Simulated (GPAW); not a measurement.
**2H-LaBr2 monolayer: work function by functional and basis**

Aim: the work function of both faces of 2H-LaBr2 monolayer, and its spread over functionals and bases.

Program: GPAW 26.7.0. Level of theory: GPAW, PAW setups; layer in a repeated cell with vacuum, relaxation of atoms and in-plane cell, in the first sound run; inputs show where later runs differ. Results are calculated unless marked as measured.

Most raw output is cut from this account.

## Step 1: Starting point

The cell holds 3 atoms: 2 Br and 1 La. Cell: a = 4.191 Å, b = 4.191 Å, c = 22.147 Å, α = 90.0°, β = 90.0°, γ = 120.0°. Vacuum lies along c.

## Step 2: Relaxing the atoms

The atoms are relaxed first, since the surface dipole, and with it the work function, follows the positions of the outer layers.

run.py reads:

```python
import json
import numpy as np
from ase import Atoms
from ase.filters import FrechetCellFilter
from ase.optimize import BFGS
from gpaw import GPAW, PW

slab = Atoms(
    ['Br', 'La', 'Br'],
    positions=[
        [-0.00000, 2.41975, 9.00000],
        [0.00000, 0.00000, 11.07330],
        [-0.00000, 2.41975, 13.14661]],
    cell=[[4.19113, 0.0, 0.0], [-2.09557, 3.62963, 0.0], [0.0, 0.0, 22.1466]],
    pbc=[True, True, True])

slab.calc = GPAW(mode=PW(600), xc='PBE', kpts={'size': (9, 9, 1), 'gamma': True},
                 occupations={'name': 'fermi-dirac', 'width': 0.05}, nbands='160%',
                 convergence={'density': 1e-05}, maxiter=200,
                 symmetry={'tolerance': 1e-3}, txt='slab.txt')
result = {}
# The in-plane cell is free; stress needs a cell that repeats along all three vectors
path = []
opt = BFGS(FrechetCellFilter(slab, mask=[1, 1, 0, 0, 0, 1]), maxstep=0.2)
opt.attach(lambda: path.append((slab.get_potential_energy(), slab.positions.tolist(), slab.get_forces().tolist())))
result['relaxed'] = bool(opt.run(fmax=0.02, steps=45))
result['path'] = path
result['cell'] = slab.cell.tolist()
print('in-plane lattice', slab.cell.cellpar().round(4)[[0, 1, 5]])
energy = slab.get_potential_energy()
fermi = slab.calc.get_fermi_level()
v = slab.calc.get_electrostatic_potential().mean((0, 1)) - fermi
n = slab.calc.get_pseudo_density().mean((0, 1))
L = slab.cell[2, 2]
z = np.arange(len(v)) * L / len(v)
low, high = slab.positions[:, 2].min(), slab.positions[:, 2].max()
below, above = np.interp([low - 6.8, high + 6.8], z, v)
slopes = [np.interp(x, z, np.gradient(v, z)) for x in (low - 6.8, high + 6.8)]
eps = np.array([[slab.calc.get_eigenvalues(k, s) for k in range(len(slab.calc.get_ibz_k_points()))]
                for s in range(slab.calc.get_number_of_spins())]) - fermi
top, bottom = eps[eps < 0].max(), eps[eps > 0].min()
dipole = slab.get_dipole_moment()[2]
print(f'energy {energy:.4f} eV, Fermi level {fermi:.4f} eV, dipole {dipole:.5f} e A')
print(f'potential 6.8 A off the faces, from the Fermi level: lower {below:.4f} eV, upper {above:.4f} eV')
print(f'slope of the potential there: lower {slopes[0]:.5f}, upper {slopes[1]:.5f} eV/A')
print(f'nearest levels on the mesh: {top:.4f} and {bottom:.4f} eV')
print('magnetic moment', round(slab.get_magnetic_moment(), 3))
result.update(energy=energy, fermi=fermi, dipole=dipole, below=below, above=above, slopes=slopes, edges=[top, bottom],
              z=z.tolist(), v=v.tolist(), n=n.tolist(), positions=slab.positions.tolist(),
              forces=slab.get_forces(apply_constraint=False).tolist(), moments=slab.get_magnetic_moments().tolist())
json.dump(result, open('result.json', 'w'))
```

Launch:

```console
$ OMP_NUM_THREADS=1 OPENBLAS_NUM_THREADS=1 python run.py
```

Elapsed: 11 min, on 1 thread of Intel Xeon Platinum 8175M at 2.50GHz (Skylake/Cascade Lake), shared host; peak memory 0.55 GiB.

This step gave:

- dipole along the normal: 1.91e-5 e·Å
- levels nearest the Fermi level on the mesh: -0.01494, 0.01364 eV from the Fermi level

Electrostatic potential energy of an electron (without an applied field's), less the Fermi level, planar mean against z:

```
z (Å)  electrostatic potential energy of an electron (without an applied field's), less the Fermi level, planar mean (eV)
  0.0                                                                                                                3.99
  0.5                                                                                                                3.99
  1.0                                                                                                                3.99
  1.5                                                                                                                3.99
  2.0                                                                                                                3.99
  2.5                                                                                                                3.99
  3.0                                                                                                                3.99
  3.5                                                                                                                3.99
  4.0                                                                                                                3.99
  4.5                                                                                                                3.99
  5.0                                                                                                                3.99
  5.5                                                                                                                3.99
  6.0                                                                                                                3.99
  6.5                                                                                                                3.98
  7.0                                                                                                                3.95
  7.5                                                                                                                3.80
  8.0                                                                                                                3.07
  8.5                                                                                                              -0.405
  9.0                                                                                                               -9.32
  9.5                                                                                                               -7.72
 10.0                                                                                                               -3.22
 10.5                                                                                                               -9.63
 11.0                                                                                                               -23.1
 11.5                                                                                                               -13.8
 12.0                                                                                                               -3.88
 12.5                                                                                                               -5.51
 13.0                                                                                                               -10.8
 13.5                                                                                                               -2.64
 14.0                                                                                                                2.52
 14.5                                                                                                                3.69
 15.0                                                                                                                3.93
 15.5                                                                                                                3.97
 16.0                                                                                                                3.98
 16.5                                                                                                                3.99
 17.0                                                                                                                3.99
 17.5                                                                                                                3.99
 18.0                                                                                                                3.99
 18.5                                                                                                                3.99
 19.0                                                                                                                3.99
 19.5                                                                                                                3.99
 20.0                                                                                                                3.99
 20.5                                                                                                                3.99
 21.0                                                                                                                3.99
 21.5                                                                                                                3.99
 22.0                                                                                                                3.99
```

The pseudo valence density, planar mean oscillates, so the rows of the table below give means over windows of 1.23 Å about each position, cut where the curve ends. Its maxima inside the range that stand out by 2 % of the span (Å: e/Å³): 8.8: 0.271, 9.5: 0.299, 10.7: 0.408, 11.4: 0.408, 12.7: 0.299, 13.4: 0.271. Its minima: 9.1: 0.261, 10.0: 0.242, 11.1: 0.349, 12.1: 0.242, 13.0: 0.261.

The pseudo valence density, planar mean by z; means over each step:

```
z (Å)  pseudo valence density, planar mean (e/Å³)
 5.54                                      3.6e-5
 6.77                                     0.00180
 8.00                                      0.0773
 9.22                                       0.274
10.46                                       0.327
11.69                                       0.327
12.92                                       0.274
14.14                                      0.0785
15.38                                     0.00185
16.61                                      3.7e-5
```

The relaxation lowered the energy of the cell by 0.156 eV (energies extrapolated to zero smearing; the optimiser's log prints free energies). The largest force left on a free atom is 0.015 eV/Å.

## Step 3: Plane waves, PBE

The work function is the vacuum plateau of the electrostatic potential less the Fermi level; a dipole layer lets the two faces have plateaus of their own.

This step: GPAW, PAW setups; slab in vacuum (GPAW 26.7.0).

The cell differs from the one that the last finished run ended in (c 22.147 → 21.805 Å).

run.py, as its differences from that of step 2:

```diff
@@ -3,4 +3,2 @@
 from ase import Atoms
-from ase.filters import FrechetCellFilter
-from ase.optimize import BFGS
 from gpaw import GPAW, PW
@@ -10,21 +8,14 @@
     positions=[
-        [-0.00000, 2.41975, 9.00000],
-        [0.00000, 0.00000, 11.07330],
-        [-0.00000, 2.41975, 13.14661]],
-    cell=[[4.19113, 0.0, 0.0], [-2.09557, 3.62963, 0.0], [0.0, 0.0, 22.1466]],
-    pbc=[True, True, True])
+        [-0.00000, 2.39625, 9.00000],
+        [0.00000, -0.00000, 10.90262],
+        [-0.00000, 2.39625, 12.80525]],
+    cell=[[4.15043, -0.0, 0.0], [-2.07522, 3.59438, 0.0], [0.0, 0.0, 21.8052]],
+    pbc=[True, True, False])
 
-slab.calc = GPAW(mode=PW(600), xc='PBE', kpts={'size': (9, 9, 1), 'gamma': True},
+slab.calc = GPAW(mode=PW(400), xc='PBE', kpts={'size': (9, 9, 1), 'gamma': True},
                  occupations={'name': 'fermi-dirac', 'width': 0.05}, nbands='160%',
                  convergence={'density': 1e-05}, maxiter=200,
+                 poissonsolver={'dipolelayer': 'xy'},
                  symmetry={'tolerance': 1e-3}, txt='slab.txt')
 result = {}
-# The in-plane cell is free; stress needs a cell that repeats along all three vectors
-path = []
-opt = BFGS(FrechetCellFilter(slab, mask=[1, 1, 0, 0, 0, 1]), maxstep=0.2)
-opt.attach(lambda: path.append((slab.get_potential_energy(), slab.positions.tolist(), slab.get_forces().tolist())))
-result['relaxed'] = bool(opt.run(fmax=0.02, steps=45))
-result['path'] = path
-result['cell'] = slab.cell.tolist()
-print('in-plane lattice', slab.cell.cellpar().round(4)[[0, 1, 5]])
 energy = slab.get_potential_energy()
```

It took 36 s on 1 thread; peak memory 0.25 GiB.

Numbers from this step:

```yaml
dipole_along_the_normal: 5.95e-4 e·Å
levels_nearest_the_fermi_level_on_the_mesh: -0.01485, 0.01374 eV from the Fermi level
upper_work_function: 3.983 eV
lower_work_function: 3.991 eV
```

Electrostatic potential energy of an electron (without an applied field's), less the Fermi level, planar mean against z:

z (Å), electrostatic potential energy of an electron (without an applied field's), less the Fermi level, planar mean (eV) and a bar from the least value:
```
        0        4.0 ##############################
        1        4.0 ##############################
        2        4.0 ##############################
        3        4.0 ##############################
        4        4.0 ##############################
        5        4.0 ##############################
        6        4.0 ##############################
        7        3.9 ##############################
        8        2.4 ############################
        9      -10.8 #############
       10       -4.1 #####################
       11      -22.9 
       12       -3.2 ######################
       13       -9.0 ################
       14        3.1 #############################
       15        3.9 ##############################
       16        4.0 ##############################
       17        4.0 ##############################
       18        4.0 ##############################
       19        4.0 ##############################
       20        4.0 ##############################
       21        4.0 ##############################
```

Table of pseudo valence density, planar mean by z:

```
z (Å)  pseudo valence density, planar mean (e/Å³)
 0.00                                           0
 0.62                                           0
 1.25                                           0
 1.66                                           0
 2.28                                           0
 2.91                                           0
 3.53                                           0
 4.15                                           0
 4.57                                      1.6e-6
 5.19                                      1.2e-5
 5.81                                      8.2e-5
 6.44                                      5.9e-4
 7.06                                     0.00438
 7.68                                      0.0326
 8.10                                       0.114
 8.72                                       0.275
 9.35                                       0.300
 9.97                                       0.248
10.59                                       0.404
11.01                                       0.360
11.63                                       0.307
12.25                                       0.285
12.88                                       0.262
13.50                                       0.187
13.91                                      0.0623
14.54                                     0.00856
15.16                                     0.00115
15.78                                      1.6e-4
16.41                                      2.2e-5
17.03                                      3.3e-6
17.44                                      9.9e-7
18.07                                           0
18.69                                           0
19.31                                           0
19.94                                           0
20.35                                           0
20.97                                           0
21.60                                           0
```

The potential is flat to 8.6e-6 eV/Å where it is read, so the vacuum is wide enough.

## Step 4: Self-consistent run

The same geometry under revPBE, to see how far the functional moves the levels against the vacuum.

run.py, as its differences from that of step 3:

```diff
@@ -14,3 +14,3 @@
 
-slab.calc = GPAW(mode=PW(400), xc='PBE', kpts={'size': (9, 9, 1), 'gamma': True},
+slab.calc = GPAW(mode=PW(400), xc='revPBE', kpts={'size': (9, 9, 1), 'gamma': True},
                  occupations={'name': 'fermi-dirac', 'width': 0.05}, nbands='160%',
```

It took 1.4 s on 1 thread; peak memory 0.1 GiB.

The input was rejected at the start.

The program's message: “FileNotFoundError: Could not find required PAW dataset file "La.revPBE".”

## Step 5: Self-consistent run

The same geometry under RPBE, to see how far the functional moves the levels against the vacuum.

run.py, as its differences from that of step 4:

```diff
@@ -14,3 +14,3 @@
 
-slab.calc = GPAW(mode=PW(400), xc='revPBE', kpts={'size': (9, 9, 1), 'gamma': True},
+slab.calc = GPAW(mode=PW(400), xc='RPBE', kpts={'size': (9, 9, 1), 'gamma': True},
                  occupations={'name': 'fermi-dirac', 'width': 0.05}, nbands='160%',
```

Wall time 1.4 s (1 thread); peak memory 0.1 GiB.

The program refused the input before any cycle.

The program's message: “FileNotFoundError: Could not find required PAW dataset file "La.RPBE".”

## Step 6: OptPBE vdW

The same geometry under optPBE-vdW, to see how far the functional moves the levels against the vacuum (the van der Waals functionals take revPBE setups).

run.py, as its differences from that of step 5:

```diff
@@ -14,3 +14,3 @@
 
-slab.calc = GPAW(mode=PW(400), xc='RPBE', kpts={'size': (9, 9, 1), 'gamma': True},
+slab.calc = GPAW(mode=PW(400), xc='optPBE-vdW', kpts={'size': (9, 9, 1), 'gamma': True},
                  occupations={'name': 'fermi-dirac', 'width': 0.05}, nbands='160%',
```

The job ended after 1.7 s (1 thread; peak memory 0.1 GiB).

The program refused the input before any cycle.

The program's message: “FileNotFoundError: Could not find required PAW dataset file "La.revPBE".”

(Continued in part 2 of 2.)

[Logs are printed without paths, hosts, clocks, repeated set-up lines and the standing remarks that a program may print on its own settings, such as how far it seeks lower states.]

[Hosts, paths, dates, database ids (printed as entryN), source tags and the programs' standing remarks are cut or masked in the printed files.]
